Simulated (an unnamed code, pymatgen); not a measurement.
**BaNiCl₆: diffraction from a script**

Wanted: positions, intensities and indices of the lines of BaNiCl6. The structure is made up (other elements in a known structure type) and was relaxed with DFT (PBEsol) in that symmetry; it need not be stable.

Library: pymatgen 2026.9.24; kinematic powder X-ray diffraction, neutral independent atoms without anomalous dispersion, Lorentz-polarisation factor of an unpolarised beam without monochromator. For the neutron runs: kinematic powder neutron diffraction, constant wavelength, bound coherent scattering lengths of natural elements, Lorentz factor 1/(sin² θ cos θ), nuclear scattering alone.

## Run 1: Cu Kα (mean) X-rays, λ = 1.54184 Å

Contents of sample.cif:

```cif
data_sample
_cell_length_a 9.17533
_cell_length_b 9.17533
_cell_length_c 7.66661
_cell_angle_alpha 90.0000
_cell_angle_beta 90.0000
_cell_angle_gamma 120.0000
_space_group_name_H-M_alt 'R-3m'
_space_group_IT_number 166
loop_
_space_group_symop_operation_xyz
  'x,y,z'
  '-x,-y,-z'
  '-y,x-y,z'
  'y,-x+y,-z'
  '-x+y,-x,z'
  'x-y,x,-z'
  'y,x,-z'
  '-y,-x,z'
  'x-y,-y,-z'
  '-x+y,y,z'
  '-x,-x+y,-z'
  'x,x-y,z'
  'x+333333/1000000,y+666667/1000000,z+666667/1000000'
  '-x+333333/1000000,-y+666667/1000000,-z+666667/1000000'
  '-y+333333/1000000,x-y+666667/1000000,z+666667/1000000'
  'y+333333/1000000,-x+y+666667/1000000,-z+666667/1000000'
  '-x+y+333333/1000000,-x+666667/1000000,z+666667/1000000'
  'x-y+333333/1000000,x+666667/1000000,-z+666667/1000000'
  'y+333333/1000000,x+666667/1000000,-z+666667/1000000'
  '-y+333333/1000000,-x+666667/1000000,z+666667/1000000'
  'x-y+333333/1000000,-y+666667/1000000,-z+666667/1000000'
  '-x+y+333333/1000000,y+666667/1000000,z+666667/1000000'
  '-x+333333/1000000,-x+y+666667/1000000,-z+666667/1000000'
  'x+333333/1000000,x-y+666667/1000000,z+666667/1000000'
  'x+666667/1000000,y+333333/1000000,z+333333/1000000'
  '-x+666667/1000000,-y+333333/1000000,-z+333333/1000000'
  '-y+666667/1000000,x-y+333333/1000000,z+333333/1000000'
  'y+666667/1000000,-x+y+333333/1000000,-z+333333/1000000'
  '-x+y+666667/1000000,-x+333333/1000000,z+333333/1000000'
  'x-y+666667/1000000,x+333333/1000000,-z+333333/1000000'
  'y+666667/1000000,x+333333/1000000,-z+333333/1000000'
  '-y+666667/1000000,-x+333333/1000000,z+333333/1000000'
  'x-y+666667/1000000,-y+333333/1000000,-z+333333/1000000'
  '-x+y+666667/1000000,y+333333/1000000,z+333333/1000000'
  '-x+666667/1000000,-x+y+333333/1000000,-z+333333/1000000'
  'x+666667/1000000,x-y+333333/1000000,z+333333/1000000'
loop_
_atom_site_label
_atom_site_type_symbol
_atom_site_fract_x
_atom_site_fract_y
_atom_site_fract_z
_atom_site_occupancy
  Ba1 Ba 0.000000 0.000000 0.500000 1
  Ni1 Ni 0.000000 0.000000 0.000000 1
  Cl1 Cl 0.21950 0.43900 0.49806 1
```

run.py:

```python
from pymatgen.analysis.diffraction.xrd import XRDCalculator
from pymatgen.core import Structure

s = Structure.from_file("sample.cif")
print(s.composition.formula, "|", len(s), "sites | density %.3f g/cm^3" % s.density)
calc = XRDCalculator(wavelength="CuKa", debye_waller_factors={"Ba": 0.83, "Ni": 0.97, "Cl": 1.08})
pat = calc.get_pattern(s, two_theta_range=(0, 55))
print("2theta      d       I   hkl x multiplicity")
for tt, d, i, hkls in zip(pat.x, pat.d_hkls, pat.y, pat.hkls):
    if i >= 0.5:
        print("%7.3f %7.4f %7.2f  " % (tt, d, i) + " ".join("(" + " ".join(map(str, h["hkl"])) + ")x%d" % h["multiplicity"] for h in hkls))
```

```console
$ python run.py
```

```text
Ba3 Ni3 Cl18 | 24 sites | density 3.643 g/cm^3
2theta      d       I   hkl x multiplicity
 16.064  5.5173    2.38  (1 0 -1 1)x12
 19.348  4.5877  100.00  (2 -1 -1 0)x6
 25.247  3.5275    0.61  (2 0 -2 1)x12
 25.805  3.4526   31.82  (1 0 -1 2)x12
 32.005  2.7964   54.93  (3 -1 -2 1)x24
 32.456  2.7586   10.20  (2 0 -2 2)x12
 33.843  2.6487    5.32  (3 0 -3 0)x6
 35.115  2.5555   15.03  (0 0 0 3)x2
 38.063  2.3641   92.69  (3 -1 -2 2)x24
 39.277  2.2938   18.37  (4 -2 -2 0)x6
 40.402  2.2325    2.85  (2 -1 -1 3)x12
 47.268  1.9230    6.44  (4 0 -4 1)x12
 47.594  1.9106    7.39  (4 -1 -3 2)x24
 48.882  1.8632    5.79  (1 0 -1 4)x12
 51.837  1.7638   14.96  (4 0 -4 2)x12
 52.795  1.7340   12.93  (5 -1 -4 0)x12
 53.049  1.7263    2.26  (2 0 -2 4)x12
 53.695  1.7070    2.03  (4 -2 -2 3)x12
```

Time and hardware: 1.3 s on 4 threads of Arm Neoverse V1 (shared host), peak memory 0.19 GiB.

18 lines are printed; the strongest is 110 at 19.35° (d = 4.588 Å).

## Run 2: neutrons of λ = 1.1545 Å

Contents of POSCAR:

```
sample
1.0
    9.1753326300     0.0000000000     0.0000000000
   -4.5876663100     7.9460711400     0.0000000000
    0.0000000000     0.0000000000     7.6666071900
Ba Ni Cl
3 3 18
Direct
0.00000000 0.00000000 0.50000000
0.66666667 0.33333333 0.83333333
0.33333333 0.66666667 0.16666667
0.00000000 0.00000000 0.00000000
0.66666667 0.33333333 0.33333333
0.33333333 0.66666667 0.66666667
0.21950000 0.43900000 0.49806000
0.56100000 0.78050000 0.49806000
0.21950000 0.78050000 0.49806000
0.43900000 0.21950000 0.50194000
0.78050000 0.56100000 0.50194000
0.78050000 0.21950000 0.50194000
0.88616000 0.77233000 0.83139000
0.22767000 0.11384000 0.83139000
0.88616000 0.11384000 0.83139000
0.10566000 0.55283000 0.83527000
0.44717000 0.89434000 0.83527000
0.44717000 0.55283000 0.83527000
0.55283000 0.10566000 0.16473000
0.89434000 0.44717000 0.16473000
0.55283000 0.44717000 0.16473000
0.77233000 0.88616000 0.16861000
0.11384000 0.22767000 0.16861000
0.11384000 0.88616000 0.16861000
```

Contents of run.py:

```python
from pymatgen.analysis.diffraction.neutron import NDCalculator
from pymatgen.core import Structure

s = Structure.from_file("POSCAR")
print(s.composition.formula, "|", len(s), "sites | density %.3f g/cm^3" % s.density)
calc = NDCalculator(wavelength=1.1545)
pat = calc.get_pattern(s, two_theta_range=(2, 45))
from math import pi
print("  2theta        Q        d        I  hkl")
for tt, d, i, hkls in zip(pat.x, pat.d_hkls, pat.y, pat.hkls):
    if i >= 0.1:
        print(f"{tt:8.3f} {2 * pi / d:8.4f} {d:8.4f} {i:8.2f}  " + " ".join("(" + " ".join(map(str, h["hkl"])) + ")x%d" % h["multiplicity"] for h in hkls))
```

```console
$ python run.py
```

```text
Ba3 Ni3 Cl18 | 24 sites | density 3.643 g/cm^3
  2theta        Q        d        I  hkl
  12.011   1.1388   5.5173    26.39  (1 0 -1 1)x12
  14.457   1.3696   4.5877    14.60  (2 -1 -1 0)x6
  18.837   1.7812   3.5275    34.51  (2 0 -2 1)x12
  19.250   1.8199   3.4526     0.77  (1 0 -1 2)x12
  23.826   2.2469   2.7964    45.41  (3 -1 -2 1)x24
  24.157   2.2776   2.7586     0.92  (2 0 -2 2)x12
  25.176   2.3722   2.6487     4.66  (3 0 -3 0)x6
  26.110   2.4587   2.5555    22.35  (0 0 0 3)x2
  28.266   2.6577   2.3641   100.00  (3 -1 -2 2)x24
  29.151   2.7392   2.2938     7.11  (4 -2 -2 0)x6
  29.970   2.8144   2.2325     1.81  (2 -1 -1 3)x12
  31.630   2.9665   2.1181    23.59  (4 -1 -3 1)x24
  34.937   3.2674   1.9230     7.52  (4 0 -4 1)x12
  35.171   3.2886   1.9106     0.65  (4 -1 -3 2)x24
  36.096   3.3722   1.8632     0.55  (1 0 -1 4)x12
  36.586   3.4165   1.8391    30.09  (3 0 -3 3)x12
  37.990   3.5428   1.7735     8.91  (5 -2 -3 1)x24
  38.208   3.5624   1.7638    23.25  (4 0 -4 2)x12
  38.890   3.6236   1.7340     6.04  (5 -1 -4 0)x12
  39.071   3.6397   1.7263     0.69  (2 0 -2 4)x12
  41.867   3.8889   1.6157    47.64  (3 -1 -2 4)x24
  43.549   4.0377   1.5561    10.14  (5 0 -5 1)x12
  44.355   4.1087   1.5292    48.57  (6 -3 -3 0)x6
```

Run time: 1.5 s on 4 threads of Arm Neoverse V1, on a shared host, peak memory 0.19 GiB.

23 lines are printed; the strongest is 122 at 28.27° (d = 2.364 Å).

**Reading.** The cell of run 1 is trigonal, R-3m. All indices obey -h+k+l=3n, so the lattice is rhombohedrally centred (R). The space group sets no further condition on zones or rows. Absences alone leave R3, R-3, R32, R3m and R-3m; intensities must choose among them. pymatgen writes hexagonal indices with four numbers and prints one member of each family of equal d, which need not be the member that the centring allows; its multiplicities count absent members too.

[Logs are printed without paths, hosts, clocks, repeated set-up lines and the standing remarks that a program may print on its own settings, such as how far it seeks lower states.]

[A formula made up here can match a known compound.]
